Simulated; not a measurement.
## 1 ML Cr on Ru(0001), fcc site, 2 substrate layers: which magnetic order is lowest

Wanted: the moments of 1 ML Cr on Ru(0001), fcc site, 2 substrate layers and the energy of each order that was tried.

Calculated with an electronic-structure code; PBE; plane-wave spin-polarised DFT, collinear, PAW, self-consistent single point; PAW set soft_1.

### 1. The starting structure

The cell holds 3 atoms: 2 Ru and 1 Cr. Its edges and angles: a = 2.706 Å, b = 2.706 Å, c = 18.260 Å, α = 90.0°, β = 90.0°, γ = 120.0°. pseudomorphic film on the measured substrate lattice, hard-sphere layer spacings, unrelaxed, 14 A of vacuum. Vacuum lies along c.

### 2. Start 1: ferro +

A self-consistent run from these starting moments shows which magnetic state they lead to.

All moments start parallel, the simplest order.

input.yaml

```yaml
crystal:
  lattice:
    - [2.7058, 0.0, 0.0]
    - [-1.3529, 2.343292, 0.0]
    - [0.0, 0.0, 18.260316]
  atoms:
    - { symbol: Ru, position: [0.0, 0.0, 0.383345] }
    - { symbol: Ru, position: [0.666667, 0.333333, 0.500591] }
    - { symbol: Cr, position: [0.333333, 0.666667, 0.616655], spin: 2.5 }
magnetization:
  spin_polarized: true
kpoints:
  mp_grid: { grid: [18, 18, 1] }
hamiltonian:
  xc: pbe
  pseudopotentials: { kind: paw, paw: { folder: soft_1 } }
scf:
  occupations: { method: fermi_dirac, width: 0.1 }
  lower_state_search: "off"
checkpoint:
  write: ground.run
  compress: false
  write_wavefunctions: false
  write_every: 100000
```

The run is started by

```sh
dft run input.yaml --threads 4 --pin off --max-ram 8192MiB --backend cpu --events-out ev --progress --plain --runs-dir out
```

The runs that follow: run 2 (antiferro q=(0,1/2,0) +−); energies of the orders. Settings of the main run: cutoff 420 eV, 18×18×1 k-mesh, Fermi-Dirac occupations, smearing width 0.1 eV, search for lower states off, start orbitals atoms, PAW set soft 1.

In doubt: couplings from runs with rigid moments are approximate, which bears on exchange couplings and what follows from them.

Before running: what should come out for the largest site moment in that state and next state?

Of the runs that finished, the antiferromagnetic state from the start «antiferro q=(0,1/2,0) +−» lies lowest, with moments up to 2.62 μB, 227 meV a magnetic atom below the next, a non-magnetic state. That difference is the free energy gained by forming the moments at this smearing; at zero width it is larger. 1 of 2 starts lost or turned typed moments, so their energies belong to the state reached, not the one typed.

```
lowest state found                : antiferromagnetic (started as antiferro q=(0,1/2,0) +−)
largest site moment in that state : 2.62 μB
net moment a cell in that state   : 0 μB
next state                        : non-magnetic, 227 meV a magnetic atom higher
```

A coupling run on the lowest state with moments reads a negative rotation (-6.4 meV a cell at q = (0.13, -0.13, 0.00) of its cell, a point of a coarse mesh), so another order, collinear or not, may lie lower; for orders in the ranking the self-consistent energies outweigh this reading.

Wall times in the study that this comes from, which may hold more runs than are used here (PBE, spin-polarised, CrRu2, cutoff 420 eV), all on 4 threads of Arm Neoverse V1, shared host:

| run | atoms | k-mesh | wall time |
| --- | --- | --- | --- |
| SCF | 3 | 18×18×1 | 31 s |
| SCF | 6 | 18×9×1 | 23 s |
| SCF, exchange couplings and bands, from a saved state | 6 | 18×9×1 | 8.6 min |

Each time is that of one step. Some steps read the files of earlier runs, which need not all be listed here.

[Logs and program files are shortened in this print: banners, set-up blocks, solver, clock and traceback lines can be left out without a mark of their own.]

[Logs are printed without paths, hosts, clocks, repeated set-up lines and the standing remarks that a program may print on its own settings, such as how far it seeks lower states.]

[Hosts, paths, dates, database ids (printed as entryN), source tags and the programs' standing remarks are cut or masked in the printed files.]

[Where a cell is said to come from a database of computed structures, the database is the Materials Project.]
